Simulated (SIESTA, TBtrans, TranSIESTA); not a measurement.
# Green-function transport: 5 atomic layers of ZnSe(001), Se-terminated, between Ag(100) leads, part 2 of 6

Which level of theory is enough for the transmission of 5 atomic layers of ZnSe(001), Se-terminated, between Ag(100) leads? The current runs along the third cell vector; the first and last atoms are layers of the leads.

SIESTA 5.4.2, TranSIESTA 5.4.2 and TBtrans 5.4.2; PBE, numerical atomic orbitals (DZP), PseudoDojo norm-conserving files converted to PSML; other levels are named step by step (the session's first sound run).

So far. Step 2 (Bulk run of the lead): SIESTA lists orbital radii in bohr. The longest on the lead's atoms, 6.90 bohr, is 3.65 Å, so two such orbitals overlap up to 7.30 Å; the nearest atoms of layers two apart are 10.58 Å apart. The projectors of the pseudopotentials let the Hamiltonian reach a little farther than the overlap.

## 3. Self-consistent junction, 0 V, case PBE, DZP

This step: PBE, numerical atomic orbitals (DZP), PseudoDojo norm-conserving files converted to PSML; open system by non-equilibrium Green functions (TranSIESTA 5.4.2).

Now the junction itself. A periodic cycle gives a start, then the density is found from Green functions with open boundaries, summed on a complex contour that starts below the deepest valence shell.

DEV.fdf

```
SystemLabel DEV
NumberOfAtoms 31
NumberOfSpecies 3
%block ChemicalSpeciesLabel
  1 47 Ag
  2 34 Se
  3 30 Zn
%endblock ChemicalSpeciesLabel
LatticeConstant 1.0 Ang
%block LatticeVectors
  4.150000 0.000000 0.000000
  0.000000 4.150000 0.000000
  0.000000 0.000000 34.072025
%endblock LatticeVectors
AtomicCoordinatesFormat Ang
%block AtomicCoordinatesAndAtomicSpecies
  0.000000 0.000000 1.037500 1
  2.075000 2.075000 1.037500 1
  2.075000 0.000000 3.112500 1
  0.000000 2.075000 3.112500 1
  0.000000 0.000000 5.187500 1
  2.075000 2.075000 5.187500 1
  2.075000 0.000000 7.262500 1
  0.000000 2.075000 7.262500 1
  0.000000 0.000000 9.337500 1
  2.075000 2.075000 9.337500 1
  2.075000 0.000000 11.412500 1
  0.000000 2.075000 11.412500 1
  0.000000 0.000000 13.186556 2
  2.075000 0.000000 14.592534 3
  2.075000 2.075000 15.998512 2
  0.000000 2.075000 17.404490 3
  0.000000 0.000000 18.810468 2
  2.075000 0.000000 20.584525 1
  0.000000 2.075000 20.584525 1
  0.000000 0.000000 22.659525 1
  2.075000 2.075000 22.659525 1
  2.075000 0.000000 24.734525 1
  0.000000 2.075000 24.734525 1
  0.000000 0.000000 26.809525 1
  2.075000 2.075000 26.809525 1
  2.075000 0.000000 28.884525 1
  0.000000 2.075000 28.884525 1
  0.000000 0.000000 30.959525 1
  2.075000 2.075000 30.959525 1
  2.075000 0.000000 33.034525 1
  0.000000 2.075000 33.034525 1
%endblock AtomicCoordinatesAndAtomicSpecies
XC.Functional GGA
XC.Authors PBE
PAO.BasisSize DZP
PAO.EnergyShift 0.01 Ry
PAO.SplitNorm 0.15
Mesh.Cutoff 300 Ry
ElectronicTemperature 300 K
Spin non-polarized
MaxSCFIterations 200
SCF.MustConverge true
SCF.DM.Tolerance 0.002
SCF.H.Tolerance 0.03 eV
TS.SCF.DM.Tolerance 0.0001
TS.SCF.H.Tolerance 2.205e-04 Ry
SCF.Mixer.Method Pulay
SCF.Mixer.Weight 0.05
SCF.Mixer.History 10
WriteMullikenPop 1
%block kgrid.MonkhorstPack
  6 0 0 0.0
  0 6 0 0.0
  0 0 2 0.0
%endblock kgrid.MonkhorstPack
%block TS.Elecs
  Left
  Right
%endblock TS.Elecs
%block TS.Elec.Left
  HS ELEC.TSHS
  DM-init bulk
  chemical-potential Left
  semi-inf-direction -A3
  electrode-position 1
  bulk true
  Eta 0.0001 eV
  Out-of-core true
  tbt.Out-of-core false
%endblock TS.Elec.Left
%block TS.Elec.Right
  HS ELEC.TSHS
  DM-init bulk
  chemical-potential Right
  semi-inf-direction +A3
  electrode-position end -1
  bulk true
  Eta 0.0001 eV
  Out-of-core true
  tbt.Out-of-core false
%endblock TS.Elec.Right
%block TS.ChemPots
  Left
  Right
%endblock TS.ChemPots
%block TS.ChemPot.Left
  mu V/2
  contour.eq
    begin
      C-Left
      T-Left
    end
%endblock TS.ChemPot.Left
%block TS.Contour.C-Left
  part circle
  from -150.0 eV + V/2 to -10 kT + V/2
  points 40
  method g-legendre
%endblock TS.Contour.C-Left
%block TS.Contour.T-Left
  part tail
  from prev to inf
  points 10
  method g-fermi
%endblock TS.Contour.T-Left
%block TS.ChemPot.Right
  mu -V/2
  contour.eq
    begin
      C-Right
      T-Right
    end
%endblock TS.ChemPot.Right
%block TS.Contour.C-Right
  part circle
  from -150.0 eV - V/2 to -10 kT - V/2
  points 40
  method g-legendre
%endblock TS.Contour.C-Right
%block TS.Contour.T-Right
  part tail
  from prev to inf
  points 10
  method g-fermi
%endblock TS.Contour.T-Right
TS.Elecs.Neglect.Principal true
TS.Contours.Eq.Pole 2.5 eV
%block TS.Contours.nEq
  neq
%endblock TS.Contours.nEq
%block TS.Contour.nEq.neq
  part line
  from -|V|/2 - 5 kT to |V|/2 + 5 kT
  delta 0.02 eV
  method mid-rule
%endblock TS.Contour.nEq.neq
Diag.ParallelOverK true
SaveElectrostaticPotential true
DM.UseSaveDM true
SolutionMethod transiesta
TS.Voltage 0 eV
TS.SCF.dQ.Converge false
TS.Contours.nEq.Eta 0.005 eV
```

Started as:

```sh
$ OMP_NUM_THREADS=1 mpirun -n 4 siesta DEV.fdf > dzp.scf0.out
```

What it wrote:

```text
[set-up: chosen lines alone; mixer, timer, moment and ruler lines and repeats of a warning are left out throughout]
                           *  WELCOME TO SIESTA  *
reinit: Reading from file DEV.fdf
reinit: System Label: DEV
Semicore shell(s) with  8 electrons included in the valence for Ag
Semicore shell(s) with 10 electrons included in the valence for Se
Semicore shell(s) with  8 electrons included in the valence for Zn
# WARNING: This information might be incomplete!
siesta: System type = bulk
initatomlists: Number of atoms, orbitals, and projectors:     31   586   558
redata: Spin configuration                          = none
redata: Mesh Cutoff                                 =   300.0000 Ry
redata: Max. number of SCF Iter                     =      200
Total number of electrons:   582.000000
siesta: k-grid: Number of k-points = 46
Electrode: Left has very few k-points in the semi-infinite direction, at least 20 is recommended.
ts: Voltage                                         =    0.0000 Volts
ts: Electronic temperature                          =  300.000000 K
ts: Solution method                                 =    BTD
ts:           >> Electrodes <<
ts: >> Left
ts:   Semi-infinite direction for electrode         = negative wrt. E3
ts:   Chemical shift                                =    0.000000 eV
ts:   Electronic temperature                        =  300.000000 K
ts:   Bulk H, S in electrode region                 =    T
ts: >> Right
ts:   Semi-infinite direction for electrode         = positive wrt. E3
ts:   Chemical shift                                =    0.000000 eV
ts:   Electronic temperature                        =  300.000000 K
ts:   Bulk H, S in electrode region                 =    T
ts:            >> Residual contour <<
ts:    Number of poles                              =   16
ts:          >> Equilibrium contour <<
 Left principal cell is perfect!
 Right principal cell is perfect!
Attempting to read DM, EDM from TSDE file... Failed...
Attempting to read DM from file... Failed...
transiesta: Initialization run using siesta
InitMesh: MESH = 48 x 48 x 360 = 829440
InitMesh: Mesh cutoff (required, used) =   300.000   308.540 Ry
[...]
iscf     Eharris(eV)        E_KS(eV)     FreeEng(eV)     dDmax    Ef(eV) dHmax(eV)
   scf:    1  -130412.712317  -130750.491939  -130750.523926  1.523099 -0.251519 35.043359
   scf:    2  -130853.608127  -130806.298453  -130806.318783  0.211608 -0.558926 28.985751
   scf:    3  -130802.022742  -130804.169468  -130804.189692  0.009379 -0.531613 30.250363
   scf:    4  -130914.754532  -130870.108823  -130870.128787  0.437014 -1.409773 47.738712
   scf:    5  -130915.562475  -130894.955969  -130894.972053  0.191297 -1.866284 31.814527
   scf:    6  -130917.095246  -130908.709510  -130908.724032  0.241023 -2.389498 21.524048
   scf:    7  -130912.746325  -130911.936559  -130911.952369  0.074470 -2.635263  3.579427
   scf:    8  -130912.018675  -130911.999627  -130912.015458  0.007999 -2.652818  1.821081
   scf:    9  -130911.871055  -130911.976822  -130911.992023  0.023930 -2.651575  1.772349
   scf:   10  -130912.071607  -130912.034865  -130912.050557  0.011945 -2.683060  1.532792
   scf:   11  -130911.955775  -130912.029682  -130912.045888  0.015685 -2.711077  1.218270
   scf:   12  -130912.069030  -130912.061341  -130912.077303  0.017251 -2.708948  0.290346
   scf:   13  -130912.065004  -130912.063426  -130912.079418  0.005488 -2.718701  0.349900
   scf:   14  -130912.057105  -130912.062313  -130912.078269  0.008752 -2.744388  0.560638
   scf:   15  -130912.065764  -130912.065410  -130912.081333  0.004739 -2.737607  0.032413
   scf:   16  -130912.065514  -130912.065471  -130912.081383  0.000923 -2.740152  0.026554
SCF Convergence by DM+H criterion
max |DM_out - DM_in|         :     0.0009227688
max |H_out - H_in|      (eV) :     0.0265535860
SCF cycle converged after 16 iterations
[...]
*  WELCOME TO TRANSIESTA  *
[...]
transiesta: Initializing bulk DM in electrodes.
[...]
transiesta: Charge distribution, target =    582.00000
Total charge                  [Q]  :    581.98318
Device                        [D]  :    277.31155
Left                          [E1] :   151.30580
Left                 / device [C1] :     0.66394
Right                         [E2] :   151.30580
Right                / device [C2] :     0.70189
Other                         [O]  :      0.69420
Excess charge                [dQ]  : -1.68244E-02
ts-q:         D        E1        C1        E2        C2         dQ
ts-q:   277.346   151.306     0.745   151.306     0.801  0.198E+00
[...]
iscf     Eharris(eV)        E_KS(eV)     FreeEng(eV)     dDmax    Ef(eV) dHmax(eV)
ts-scf:    1  -153120.960809  -153117.989748  -153117.989748  0.022289 -2.740152  2.185741
ts-q:   277.302   151.306     0.477   151.306    -0.206 -0.112E+01
ts-scf:    2  -153051.148242  -153091.539170  -153091.539170  0.206288 -2.740152 21.975506
ts-q:   277.275   151.306     0.335   151.306     0.657 -0.427E+00
ts-scf:    3  -153114.481984  -153107.807925  -153107.807925  0.179071 -2.740152  9.462747
ts-q:   277.305   151.306     0.693   151.306     0.736  0.406E-01
ts-scf:    4  -153123.113843  -153116.036422  -153116.036422  0.074817 -2.740152  0.676776
ts-q:   277.313   151.306     0.689   151.306     0.722  0.289E-01
ts-scf:    5  -153115.429742  -153115.736967  -153115.736967  0.002813 -2.740152  0.414202
ts-q:   277.309   151.306     0.679   151.306     0.694 -0.126E-01
ts-scf:    6  -153114.480281  -153115.124003  -153115.124003  0.005807 -2.740152  0.261895
ts-q:   277.315   151.306     0.692   151.306     0.715  0.283E-01
ts-scf:    7  -153116.367304  -153115.738514  -153115.738514  0.004401 -2.740152  0.280338
ts-q:   277.310   151.306     0.676   151.306     0.692 -0.162E-01
ts-scf:    8  -153114.439347  -153115.104788  -153115.104788  0.004950 -2.740152  0.220198
ts-q:   277.317   151.306     0.701   151.306     0.717  0.403E-01
ts-scf:    9  -153116.906192  -153115.996744  -153115.996744  0.005843 -2.740152  0.352873
ts-q:   277.312   151.306     0.678   151.306     0.702 -0.235E-02
ts-scf:   10  -153114.706089  -153115.366052  -153115.366052  0.004295 -2.740152  0.184329
ts-q:   277.313   151.306     0.687   151.306     0.706  0.117E-01
ts-scf:   11  -153115.771766  -153115.565778  -153115.565778  0.002462 -2.740152  0.082443
ts-q:   277.312   151.306     0.686   151.306     0.699  0.314E-02
ts-scf:   12  -153115.294229  -153115.432547  -153115.432547  0.001366 -2.740152  0.120076
ts-q:   277.312   151.306     0.682   151.306     0.701  0.182E-02
ts-scf:   13  -153115.382500  -153115.408138  -153115.408138  0.000747 -2.740152  0.032433
ts-q:   277.312   151.306     0.683   151.306     0.701  0.273E-02
ts-scf:   14  -153115.432232  -153115.419951  -153115.419951  0.000253 -2.740152  0.008187
ts-q:   277.312   151.306     0.683   151.306     0.701  0.280E-02
ts-scf:   15  -153115.423220  -153115.421568  -153115.421568  0.000058 -2.740152  0.002148
SCF Convergence by DM+H criterion
max |DM_out - DM_in|         :     0.0000582576
max |H_out - H_in|      (eV) :     0.0021482412
     Q(TS) - Q(dev)          :     0.0027977923
SCF cycle converged after 15 iterations
[...]
siesta: E_KS(eV) =          -130912.0964
[...]
Max    0.634447    constrained
[...]
Max    0.634447    constrained
[...]
transiesta: Charge distribution, target =    582.00000
Total charge                  [Q]  :    582.00280
Device                        [D]  :    277.31240
Left                          [E1] :   151.30580
Left                 / device [C1] :     0.68322
Right                         [E2] :   151.30580
Right                / device [C2] :     0.70138
Other                         [O]  :      0.69420
Excess charge                [dQ]  :  2.79779E-03
[...]
siesta: Final energy (eV):
siesta:  Band Struct. =  -19407.697424
siesta:       Kinetic =   48953.082291
siesta:       Hartree =   50081.212472
siesta:         Edftu =       0.000000
siesta:       Eso     =       0.000000
siesta:    Ext. field =       0.000000
siesta:         Exch. =  -18521.561205
siesta:         Corr. =   -1061.646999
siesta:     Bulk bias =       0.000000
siesta:   Exch.-corr. =  -19583.208204
siesta:  Ion-electron = -152041.636527
siesta:       Ion-ion =  -58321.546465
siesta:       Ekinion =       0.000000
siesta: D3 dispersion =       0.000000
siesta:         Total = -130912.096434
ts:         E-dN  =       0.000000
ts:     Band Stru =   -9565.620821
ts:       Kinetic =   25902.728806
ts:      Ion-elec = -151194.608176
ts:         Total = -153115.421568
siesta:         Fermi =      -2.740152
siesta: Atomic forces (eV/Ang):
siesta:      1   -0.000000    0.000000   -0.002634
siesta:      2    0.000000    0.000000   -0.002641
siesta:      3    0.000000   -0.000000   -0.005333
siesta:      4   -0.000000    0.000000   -0.005637
siesta:      5    0.000000   -0.000000    0.022555
siesta:      6   -0.000000    0.000000    0.077123
siesta:      7   -0.000000   -0.000000    0.038565
siesta:      8    0.000000    0.000000    0.073365
siesta:      9    0.000000    0.000000   -0.016015
siesta:     10    0.000000   -0.000000   -0.104195
siesta:     11   -0.000000    0.000000   -0.634447
siesta:     12    0.000000    0.000002   -0.103440
siesta:     13    0.000000   -0.000003    0.472890
siesta:     14    0.000000    0.000002    0.280492
siesta:     15    0.000000   -0.000000    0.000776
siesta:     16   -0.000000    0.000000   -0.270607
siesta:     17    0.000000   -0.000008   -0.462476
siesta:     18   -0.000000    0.000000    0.100231
siesta:     19   -0.000000    0.000005    0.631087
siesta:     20    0.000000    0.000000   -0.001878
siesta:     21    0.000000   -0.000000    0.015576
siesta:     22    0.000000    0.000000    0.059772
siesta:     23    0.000000   -0.000000    0.076764
siesta:     24    0.000000   -0.000000   -0.077290
siesta:     25   -0.000000    0.000000   -0.163248
siesta:     26   -0.000000   -0.000000    0.001541
siesta:     27   -0.000000    0.000000    0.015234
siesta:     28    0.000000   -0.000000    0.005618
siesta:     29   -0.000000    0.000000    0.006696
siesta:     30    0.000000   -0.000000    0.002844
siesta:     31   -0.000000   -0.000000    0.002841
siesta: ----------------------------------------
siesta:    Tot    0.000000   -0.000000    0.034131
[...]
WARNING: BASIS_ENTHALPY and BASIS_HARRIS_ENTHALPY files are deprecated. They will be removed in future releases.
[...]
Mulliken Atomic Populations:
Atom #   charge [q] valence [e]  Species
     1    -0.000000   19.000000  Ag
     2     0.000000   19.000000  Ag
     3    -0.000000   19.000000  Ag
     4    -0.000000   19.000000  Ag
     5    -0.000256   19.000256  Ag
     6    -0.001718   19.001718  Ag
     7     0.004000   18.996000  Ag
     8     0.003462   18.996538  Ag
     9    -0.025498   19.025498  Ag
    10    -0.034756   19.034756  Ag
    11     0.002162   18.997838  Ag
    12     0.076444   18.923556  Ag
    13    -0.320483   16.320483  Se
    14     0.535930   19.464070  Zn
    15    -0.481237   16.481237  Se
    16     0.535932   19.464068  Zn
    17    -0.320478   16.320478  Se
    18     0.076601   18.923399  Ag
    19     0.001936   18.998064  Ag
    20    -0.022951   19.022951  Ag
    21    -0.025532   19.025532  Ag
    22    -0.001337   19.001337  Ag
    23    -0.001429   19.001429  Ag
    24     0.000717   18.999283  Ag
    25    -0.004275   19.004275  Ag
    26    -0.000192   19.000192  Ag
    27     0.000161   18.999839  Ag
    28    -0.000000   19.000000  Ag
    29     0.000001   18.999999  Ag
    30    -0.000000   19.000000  Ag
    31     0.000000   19.000000  Ag
--------------------
 Total    -0.002798
[...]
Job completed
Job completed
```

Run time: 7.8 min. Hardware: 4 MPI ranks of Arm Neoverse V1, shared host; peak memory 1.3 GiB.

This step gave:

| Property | Result |
| --- | --- |
| orbitals | 586 |
| excess charge of the open region | 0.0028 e |

The open region is not held to a fixed charge; it ends 0.0028 electron over neutrality, which is small.

[end of part 2 of 6]

[Logs are printed without paths, hosts, clocks, repeated set-up lines and the standing remarks that a program may print on its own settings, such as how far it seeks lower states.]

[Hosts, paths, dates, database ids (printed as entryN), source tags and the programs' standing remarks are cut or masked in the printed files.]

[The hand estimate by Mott's formula is printed only where it lies within 25 % of the full integral.]
